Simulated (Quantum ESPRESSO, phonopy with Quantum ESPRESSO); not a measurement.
## TlSi (Pm-3m): two roads to the force constants

Wanted: force constants of TlSi (Pm-3m) by two methods.

Calculated with Quantum ESPRESSO 7.5; DFT LDA, scalar-relativistic, plane waves, JTH PAW pseudopotentials.

This is a report of a sequence of runs, with most program output left out.

The structure was built from a prototype and need not be the compound's stable phase.

## 1. The starting structure

The structure is cubic, space group Pm-3m (No. 221). Conventional cell: a = 3.471 Å, b = 3.471 Å, c = 3.471 Å, α = 90.00°, β = 90.00°, γ = 90.00°. Si has 8 Tl at 3.01 Å nearest. Nearest to Tl lie 8 Si at 3.01 Å. Farther neighbours are not listed.

Structure file:

```
Si Tl
1.0
     3.47050    0.00000    0.00000
     0.00000    3.47050    0.00000
     0.00000    0.00000    3.47050
Si Tl
1 1
Direct
  0.00000 0.00000 0.00000
  0.50000 0.50000 0.50000
```

## 2. A first look

A cheap run with smearing and empty bands tells whether the crystal has a gap, which decides between fixed occupations and smearing later on.

The input, probe.in:

```
&CONTROL
  calculation = 'scf'
  prefix      = 'x'
  outdir      = './tmp'
  pseudo_dir  = './pseudo'
  tprnfor     = .true.
  tstress     = .true.
  verbosity   = 'high'
/
&SYSTEM
  ibrav       = 1
  celldm(1)   = 6.5582952
  nat         = 2
  ntyp        = 2
  ecutwfc     = 40.0
  ecutrho     = 200.0
  occupations = 'smearing'
  smearing    = 'gaussian'
  degauss     = 0.01
/
&ELECTRONS
  conv_thr         = 1.0d-07
  mixing_beta      = 0.7
  electron_maxstep = 100
/
ATOMIC_SPECIES
 Si     28.0850  Si.upf
 Tl    204.3800  Tl.upf
ATOMIC_POSITIONS crystal
 Si     0.000000000   0.000000000   0.000000000
 Tl     0.500000000   0.500000000   0.500000000
K_POINTS automatic
 6 6 6 0 0 0
```

Launch:

```
> OMP_NUM_THREADS=1 mpirun -n 4 pw.x -nk 4 -in probe.in > probe.out
```

It took 2.9 s on 4 MPI ranks of Arm Neoverse V1, shared host; 11 s of CPU time.

Numbers from this step:

- volume per atom: 20.90 Å³
- pressure: 1.812 GPa
- gap on the k-mesh: 0 eV

No gap opens on this mesh, so smearing is kept; the start stands at 1.8 GPa.

## 3. Relaxation

The relaxation runs at a cutoff a fifth above that of the response, since stress converges more slowly with the basis than frequencies do. Forces and stress are brought to rest with tight thresholds.

The input, relax.in:

```
&CONTROL
  calculation   = 'vc-relax'
  prefix        = 'x'
  outdir        = './tmp'
  pseudo_dir    = './pseudo'
  tprnfor       = .true.
  tstress       = .true.
  forc_conv_thr = 2.0d-05
  etot_conv_thr = 1.0d-07
  nstep         = 40
/
&SYSTEM
  ibrav       = 1
  celldm(1)   = 6.5582952
  nat         = 2
  ntyp        = 2
  ecutwfc     = 48
  ecutrho     = 240.0
  occupations = 'smearing'
  smearing    = 'mv'
  degauss     = 0.02
/
&ELECTRONS
  conv_thr         = 1.0d-11
  mixing_beta      = 0.7
  electron_maxstep = 100
/
&IONS
/
&CELL
  press_conv_thr = 0.2
/
ATOMIC_SPECIES
 Si     28.0850  Si.upf
 Tl    204.3800  Tl.upf
ATOMIC_POSITIONS crystal
 Si     0.000000000   0.000000000   0.000000000
 Tl     0.500000000   0.500000000   0.500000000
K_POINTS automatic
 10 10 10 0 0 0
```

Launch:

```
> OMP_NUM_THREADS=1 mpirun -n 4 pw.x -nk 4 -in relax.in > relax.out
```

Wall time 54 s (4 MPI ranks).

Relaxation path:

| step | energy less that of the first step (eV) | largest force (eV/Å) | pressure (GPa) | volume (Å³) |
| --- | --- | --- | --- | --- |
| 1 | 0.0000 | 0.0000 | 1.94 | 41.80 |
| 2 | -0.0042 | 0.0000 | 1.27 | 42.21 |
| 3 | -0.0068 | 0.0000 | 0.58 | 42.67 |
| 4 | -0.0075 | 0.0000 | 0.02 | 43.07 |
| 5 | -0.0075 | 0.0000 | 0.00 | 43.09 |
| 6 | -0.0092 | 0.0000 | -0.07 | 43.09 |

| conventional cell, symmetrised | before | after | change |
| --- | --- | --- | --- |
| a (Å) | 3.471 | 3.506 | +1.0 % |
| b (Å) | 3.471 | 3.506 | +1.0 % |
| c (Å) | 3.471 | 3.506 | +1.0 % |
| volume (Å³/atom) | 20.90 | 21.54 | +3.1 % |

The relaxed structure:

```xyz
2
Lattice="3.5057 0.0000 0.0000 0.0000 3.5057 0.0000 0.0000 0.0000 3.5057" Properties=species:S:1:pos:R:3 pbc="T T T"
Si    0.0000    0.0000    0.0000
Tl    1.7529    1.7529    1.7529
```

The last row of the table of steps is pw.x's closing run on a basis chosen anew for the final cell, so its energy can jump.

Numbers from this step:

```yaml
volume_per_atom: 21.54 Å³
pressure: -0.067 GPa
```

The volume changes by +3.1 % from the cell with which this run began.

## 4. Self-consistent run for the response

The response is built on this ground state, so it is converged far tighter than an energy would need. Smearing stays on, as the first look found no gap above 0.3 eV.

The input, scf.in:

```
&CONTROL
  calculation = 'scf'
  prefix      = 'x'
  outdir      = './tmp'
  pseudo_dir  = './pseudo'
  tprnfor     = .true.
  tstress     = .true.
/
&SYSTEM
  ibrav       = 1
  celldm(1)   = 6.62482226
  nat         = 2
  ntyp        = 2
  ecutwfc     = 40.0
  ecutrho     = 200.0
  occupations = 'smearing'
  smearing    = 'mv'
  degauss     = 0.02
/
&ELECTRONS
  conv_thr         = 1.0d-12
  mixing_beta      = 0.7
  electron_maxstep = 100
/
ATOMIC_SPECIES
 Si     28.0850  Si.upf
 Tl    204.3800  Tl.upf
ATOMIC_POSITIONS crystal
 Si     0.000000000   0.000000000   0.000000000
 Tl     0.500000000   0.500000000   0.500000000
K_POINTS automatic
 10 10 10 0 0 0
```

Launch:

```
> OMP_NUM_THREADS=1 mpirun -n 4 pw.x -nk 4 -in scf.in > scf.out
```

Elapsed: 7.8 s, on 4 MPI ranks; 31 s of CPU time.

Numbers from this step:

| Item | Value |
| --- | --- |
| pressure | -0.143 GPa |

The cell stands at -0.14 GPa, close enough for phonons.

## 5. Linear response on the mesh

Linear response treats each wavevector in the unit cell, with no supercell; the 2×2×2 mesh fixes the range of the force constants to be had.

The input, ph.in:

```
phonons
&INPUTPH
  prefix       = 'x'
  outdir       = './tmp'
  fildyn       = 'x.dyn'
  tr2_ph       = 1.0d-18
  alpha_mix(1) = 0.4
  nmix_ph      = 8
  ldisp        = .true.
  nq1          = 2
  nq2          = 2
  nq3          = 2
/
```

Launch:

```
> OMP_NUM_THREADS=1 mpirun -n 4 ph.x -nk 4 -in ph.in > ph.out
```

Run time: 7.6 min. Hardware: 4 MPI ranks.

This step gave:

| Quantity | Value |
| --- | --- |
| largest acoustic frequency at the zone centre before the sum rule | -1.48 cm⁻¹ |
| highest optical zone-centre mode (no LO-TO term) | 132.0 cm⁻¹ |
| lowest optical zone-centre mode | 132.0 cm⁻¹ |
| lowest mode on the q mesh (acoustic ones at the zone centre apart) | -43.61 cm⁻¹ |

Frequencies (cm⁻¹) at each irreducible wavevector; negative means imaginary. Frequencies by wavevector:

| q (fractions) | star | mode 1 | mode 2 | mode 3 | mode 4 | mode 5 | mode 6 |
| --- | --- | --- | --- | --- | --- | --- | --- |
| 0 0 0 | 1 | -1.48 | -1.48 | -1.48 | 132 | 132 | 132 |
| 0 0 -0.5 | 3 | 47.8 | 47.8 | 47.82 | 81.67 | 97.78 | 97.78 |
| 0 -0.5 -0.5 | 3 | -43.61 | -43.61 | 38.85 | 93.6 | 129.3 | 129.3 |
| -0.5 -0.5 -0.5 | 1 | 70.99 | 70.99 | 70.99 | 78.96 | 78.96 | 78.96 |

The acoustic modes at Γ come out as far as 1.5 cm⁻¹ from zero, where they should vanish, a small numerical error.

## 6. Force constants in real space

The dynamical matrices of the mesh are Fourier-transformed to force constants in real space.

The input, q2r.in:

```
&INPUT
  fildyn = 'x.dyn'
  zasr   = 'crystal'
  flfrc  = 'x.fc'
/
```

Launch:

```
> q2r.x < q2r.in > q2r.out
```

Run time: 0.45 s. Hardware: 1 thread.

## 7. Dispersion

From the force constants any wavevector is cheap; points of the mesh come back as solved, but for the sum rule and, in polar crystals, the LO-TO term at Γ; the rest is interpolation.

The input, matdyn.in:

```
&INPUT
  asr              = 'crystal'
  flfrc            = 'x.fc'
  flfrq            = 'x.freq'
  flvec            = 'x.modes'
  q_in_band_form   = .true.
  q_in_cryst_coord = .true.
/
8
  0.0000000   0.0000000   0.0000000  12  ! GAMMA
  0.0000000   0.5000000   0.0000000  12  ! X
  0.5000000   0.5000000   0.0000000  12  ! M
  0.0000000   0.0000000   0.0000000  12  ! GAMMA
  0.5000000   0.5000000   0.5000000  12  ! R
  0.0000000   0.5000000   0.0000000   1  ! X
  0.5000000   0.5000000   0.5000000  12  ! R
  0.5000000   0.5000000   0.0000000   1  ! M
```

Launch:

```
> matdyn.x -in matdyn.in > matdyn.out
```

It took 0.46 s on 1 thread.

Read from the output:

```yaml
lowest_frequency_on_the_path: -43.84 cm⁻¹
```

Matdyn.x, sum rule crystal. Phonon branches along the path, in cm⁻¹:

| point | branch 1 | branch 2 | branch 3 | branch 4 | branch 5 | branch 6 |
| --- | --- | --- | --- | --- | --- | --- |
| Γ | 0 | 0 | 0 | 132 | 132 | 132 |
| halfway | 28 | 28 | 45 | 106 | 118 | 118 |
| X | 48 | 48 | 48 | 82 | 98 | 98 |
| halfway | -41 | 33 | 44 | 96 | 107 | 120 |
| M | -44 | -44 | 39 | 94 | 129 | 129 |
| halfway | -34 | 35 | 60 | 98 | 108 | 120 |
| Γ | 0 | 0 | 0 | 132 | 132 | 132 |
| halfway | 25 | 25 | 36 | 106 | 110 | 110 |
| R | 71 | 71 | 71 | 79 | 79 | 79 |
| halfway | -37 | 23 | 62 | 90 | 108 | 117 |
| X | 48 | 48 | 48 | 82 | 98 | 98 |
| jump to R | 71 | 71 | 71 | 79 | 79 | 79 |
| halfway | 6 | 6 | 62 | 83 | 114 | 114 |
| M | -44 | -44 | 39 | 94 | 129 | 129 |

Lowest modes at the softest wavevector of the mesh; phase exp(i q.(R + tau)). The modes at q = (0.500, 0.000, 0.500) (shares of kinetic energy by element, %) (negative means imaginary):

| mode | frequency (cm⁻¹) | Si % | Tl % |
| --- | --- | --- | --- |
| 1 | -43.6 | 40 | 60 |
| 2 | -43.6 | 40 | 60 |
| 3 | 38.8 | 0 | 100 |
| 4 | 93.6 | 100 | 0 |
| 5 | 129.3 | 60 | 40 |
| 6 | 129.3 | 60 | 40 |

Displacements in mode 2 (-43.6 cm⁻¹), the largest set to 1, in the home cell:
```
Si1  0.00  0.00 -1.00
Tl2 -0.45  0.00  0.00
```

Displacements in mode 4 (93.6 cm⁻¹), the largest set to 1, in the home cell:
```
Si1 0.00 1.00 0.00
Tl2 0.00 0.00 0.00
```

Force constants by pair (phonopy on the run's constants); pairs near half the supercell's span include their periodic images. Pair force constants, by row:

| atom | neighbour | distance (Å) | third of the trace (eV/Å²) | along the pair's line (eV/Å²) |
| --- | --- | --- | --- | --- |
| Si1 | itself | 0 | 0.8922 | – |
| Si1 | Tl | 3.036 | -0.198 | -0.8337 |
| Si1 | Si | 3.506 | 0.1074 | 0.2237 |
| Si1 | Si | 4.958 | 0.0533 | 0.1204 |
| Si1 | Si | 6.072 | 0.2093 | 0.2093 |
| Tl2 | itself | 0 | 3.023 | – |
| Tl2 | Si | 3.036 | -0.198 | -0.8337 |
| Tl2 | Tl | 3.506 | -0.4304 | -1.486 |
| Tl2 | Tl | 4.958 | 0.037 | 0.0151 |
| Tl2 | Tl | 6.072 | -0.2598 | -0.2598 |

Mode patterns, pair constants, displacements and means over the zone were worked out by phonopy from the force constants of q2r.x.

The path dips to 44i cm⁻¹.

## 8. Density of states

Sums over the zone need many more wavevectors than were solved, so the interpolation is sampled on a dense mesh.

The input, matdyn.in:

```
&INPUT
  asr    = 'crystal'
  flfrc  = 'x.fc'
  dos    = .true.
  fldos  = 'x.dos'
  nk1    = 13
  nk2    = 13
  nk3    = 13
  deltaE = 0.3
/
```

Launch:

```
> matdyn.x -in matdyn.in > matdyn.out
```

Elapsed: 3.8 s, on 1 thread.

Read from the output:

```yaml
share_of_modes_beyond_3i_cm_minus1_on_the_dense_interpolated_mesh: 0.1636
```

The phonon density of states has structure finer than the step of the table below, so its rows give means over 5 cm⁻¹, whole bins alone (the curve runs from -43.8 to 132 cm⁻¹). Peaks (cm⁻¹: height): total -40.2: 0.0507, 47.1: 0.0588, 94.8: 0.0828, 98.4: 0.0839, 116.4: 0.128; Si -40.2: 0.0206, 94.8: 0.0755, 98.4: 0.0744, 116.4: 0.0846; Tl -40.2: 0.0302, 36.3: 0.0303, 47.1: 0.0523, 116.4: 0.0431.

Tetrahedra. Table of phonon density of states by wavenumber; means over each step; values in 1/cm⁻¹/cell:

| wavenumber (cm⁻¹) | total | Si | Tl |
| --- | --- | --- | --- |
| -40 | 0.0435 | 0.0176 | 0.0259 |
| -35 | 0.0375 | 0.0148 | 0.0227 |
| -30 | 0.0288 | 0.0109 | 0.0178 |
| -25 | 0.0219 | 0.00804 | 0.0139 |
| -20 | 0.0177 | 0.00624 | 0.0114 |
| -15 | 0.0145 | 0.00508 | 0.00943 |
| -10 | 0.0131 | 0.00448 | 0.00862 |
| -5 | 0.0127 | 0.00414 | 0.00854 |
| 0 | 0.0115 | 0.00379 | 0.00767 |
| 5 | 0.0103 | 0.00352 | 0.00682 |
| 10 | 0.0108 | 0.00356 | 0.00721 |
| 15 | 0.0134 | 0.00426 | 0.00912 |
| 20 | 0.0201 | 0.00617 | 0.0139 |
| 25 | 0.0241 | 0.00683 | 0.0173 |
| 30 | 0.0290 | 0.00718 | 0.0218 |
| 35 | 0.0339 | 0.00697 | 0.0269 |
| 40 | 0.0377 | 0.00570 | 0.0321 |
| 45 | 0.0518 | 0.00563 | 0.0461 |
| 50 | 0.0498 | 0.00667 | 0.0431 |
| 55 | 0.0467 | 0.00629 | 0.0404 |
| 60 | 0.0375 | 0.00512 | 0.0324 |
| 65 | 0.0185 | 0.00367 | 0.0148 |
| 70 | 0.00703 | 0.00247 | 0.00455 |
| 75 | 0.00171 | 6.7e-4 | 0.00104 |
| 80 | 0.0101 | 0.00590 | 0.00423 |
| 85 | 0.0178 | 0.0138 | 0.00406 |
| 90 | 0.0364 | 0.0310 | 0.00538 |
| 95 | 0.0743 | 0.0668 | 0.00752 |
| 100 | 0.0732 | 0.0625 | 0.0107 |
| 105 | 0.0658 | 0.0492 | 0.0165 |
| 110 | 0.0818 | 0.0567 | 0.0251 |
| 115 | 0.103 | 0.0686 | 0.0340 |
| 120 | 0.0907 | 0.0608 | 0.0299 |
| 125 | 0.0389 | 0.0265 | 0.0123 |

## 9. Modes with the sum rule

A rigid shift of the crystal must cost nothing, but grids and finite bases break this; the acoustic sum rule is imposed before the matrix is diagonalised again.

The input, dynmat.in:

```
&INPUT
  fildyn = 'x.dyn1'
  asr    = 'simple'
  fileig = 'dynmat.eig'
/
```

Launch:

```
> dynmat.x -in dynmat.in > dynmat.out
```

Run time: 0.46 s. Hardware: 1 thread.

Read from the output:

```
highest optical zone-centre mode (no LO-TO term) : 132.1 cm⁻¹
lowest optical zone-centre mode                  : 132.1 cm⁻¹
```

Unit eigenvectors of the mass-weighted matrix after the sum rule; no LO-TO term. The modes at Γ (shares of kinetic energy by element, %):

| mode | frequency (cm⁻¹) | symmetry | Si % | Tl % |
| --- | --- | --- | --- | --- |
| 1 | 0.0 | acoustic | 12 | 88 |
| 2 | 0.0 | acoustic | 12 | 88 |
| 3 | 0.0 | acoustic | 12 | 88 |
| 4 | 132.1 | T1u | 88 | 12 |
| 5 | 132.1 | T1u | 88 | 12 |
| 6 | 132.1 | T1u | 88 | 12 |

Displacements in mode 5 (132.1 cm⁻¹), the largest set to 1:
```
Si1  0.00  0.00  1.00
Tl2  0.00  0.00 -0.14
```

The rule moves no optical mode by more than 0.1 cm⁻¹.

## 10. Sum rules set otherwise (asr crystal)

The rule can be imposed in more than one way; the choices should agree where the raw error is small.

The input, dynmat.in:

```
&INPUT
  fildyn = 'x.dyn1'
  asr    = 'crystal'
  fileig = 'dynmat.eig'
/
```

Launch:

```
> dynmat.x -in dynmat.in > dynmat.out
```

Run time: 0.46 s. Hardware: 1 thread.

Zone-centre frequencies as printed; negative means imaginary. Modes:

| mode | frequency (cm⁻¹) |
| --- | --- |
| 1 | 0 |
| 2 | 0 |
| 3 | 0 |
| 4 | 132.1 |
| 5 | 132.1 |
| 6 | 132.1 |

Against the first rule no mode moves by more than 0.1 cm⁻¹.

## 11. Sum rules set otherwise: a sum rule for molecules or wires on a crystal

This rule also removes rotations, which suits wires and not a crystal; it is tried to see the harm.

The input, dynmat.in:

```
&INPUT
  fildyn = 'x.dyn1'
  asr    = 'one-dim'
  fileig = 'dynmat.eig'
/
```

Launch:

```
> dynmat.x -in dynmat.in > dynmat.out
```

It took 0.45 s on 1 thread.

The program raised no error, yet the settings are not those of a careful run.

The fault: a sum rule for molecules or wires on a crystal; 1 optical mode is projected out to zero frequency, as if it were a rotation.

For a crystal the rule has to be 'simple' or 'crystal'.

Zone-centre frequencies as printed; negative means imaginary. Modes:

| mode | frequency (cm⁻¹) |
| --- | --- |
| 1 | 0 |
| 2 | 0 |
| 3 | 0 |
| 4 | 0 |
| 5 | 132.1 |
| 6 | 132.1 |

## 12. The dispersion under another sum rule (asr no)

The sum rule corrects the force constants themselves, so it can shift branches at any wavevector, low ones most.

The input, matdyn.in:

```
&INPUT
  asr              = 'no'
  flfrc            = 'x.fc'
  flfrq            = 'x.freq'
  flvec            = 'x.modes'
  q_in_band_form   = .true.
  q_in_cryst_coord = .true.
/
8
  0.0000000   0.0000000   0.0000000   8  ! GAMMA
  0.0000000   0.5000000   0.0000000   8  ! X
  0.5000000   0.5000000   0.0000000   8  ! M
  0.0000000   0.0000000   0.0000000   8  ! GAMMA
  0.5000000   0.5000000   0.5000000   8  ! R
  0.0000000   0.5000000   0.0000000   1  ! X
  0.5000000   0.5000000   0.5000000   8  ! R
  0.5000000   0.5000000   0.0000000   1  ! M
```

Launch:

```
> matdyn.x -in matdyn.in > matdyn.out
```

Run time: 0.46 s. Hardware: 1 thread.

Read from the output:

| Item | Value |
| --- | --- |
| lowest frequency on the path | -43.80 cm⁻¹ |

At the labelled points the branches move by no more than 1.6 cm⁻¹.

## 13. Forces on displaced supercells

Forces on all atoms of a supercell with one atom moved give a row of the force constants; symmetry keeps the number of cells small.

phonopy's generate_displacements, with the cell and distance of the script printed below, gave the displaced supercells; each was written as a pw.x input.

The input, disp-001.in:

```
&CONTROL
  calculation = 'scf'
  prefix      = 'x'
  outdir      = './tmp'
  pseudo_dir  = './pseudo'
  tprnfor     = .true.
/
&SYSTEM
  ibrav       = 0
  nat         = 16
  ntyp        = 2
  ecutwfc     = 40.0
  ecutrho     = 200.0
  occupations = 'smearing'
  smearing    = 'mv'
  degauss     = 0.02
/
&ELECTRONS
  conv_thr         = 1.0d-10
  mixing_beta      = 0.7
  electron_maxstep = 100
/
ATOMIC_SPECIES
 Si     28.0850  Si.upf
 Tl    204.3800  Tl.upf
CELL_PARAMETERS angstrom
     7.011409930    0.000000000    0.000000000
     0.000000000    7.011409930    0.000000000
     0.000000000    0.000000000    7.011409930
ATOMIC_POSITIONS crystal
 Si     0.004278740   0.000000000   0.000000000
 Si     0.500000000   0.000000000   0.000000000
 Si     0.000000000   0.500000000   0.000000000
 Si     0.500000000   0.500000000   0.000000000
 Si     0.000000000   0.000000000   0.500000000
 Si     0.500000000   0.000000000   0.500000000
 Si     0.000000000   0.500000000   0.500000000
 Si     0.500000000   0.500000000   0.500000000
 Tl     0.250000000   0.250000000   0.250000000
 Tl     0.750000000   0.250000000   0.250000000
 Tl     0.250000000   0.750000000   0.250000000
 Tl     0.750000000   0.750000000   0.250000000
 Tl     0.250000000   0.250000000   0.750000000
 Tl     0.750000000   0.250000000   0.750000000
 Tl     0.250000000   0.750000000   0.750000000
 Tl     0.750000000   0.750000000   0.750000000
K_POINTS automatic
 5 5 5 0 0 0
```

Launch:

```
> OMP_NUM_THREADS=1 pw.x -in disp-001.in > disp-001.out
```

The job ended after 16 min (1 thread).

## 14. Displaced cells

disp-002.in, as its differences from disp-001.in of step 13:

```diff
@@ -30,3 +30,3 @@
 ATOMIC_POSITIONS crystal
- Si     0.004278740   0.000000000   0.000000000
+ Si     0.000000000   0.000000000   0.000000000
  Si     0.500000000   0.000000000   0.000000000
@@ -38,3 +38,3 @@
  Si     0.500000000   0.500000000   0.500000000
- Tl     0.250000000   0.250000000   0.250000000
+ Tl     0.254278740   0.250000000   0.250000000
  Tl     0.750000000   0.250000000   0.250000000
```

Launch:

```
> OMP_NUM_THREADS=1 pw.x -in disp-002.in > disp-002.out
```

Elapsed: 18 min, on 1 thread.

(Continued in part 2 of 2.)

[Host names and launcher messages were left out of these logs when they were recorded.]

[Logs are printed without paths, hosts, clocks, repeated set-up lines and the standing remarks that a program may print on its own settings, such as how far it seeks lower states.]

[Hosts, paths, dates, database ids (printed as entryN), source tags and the programs' standing remarks are cut or masked in the printed files.]
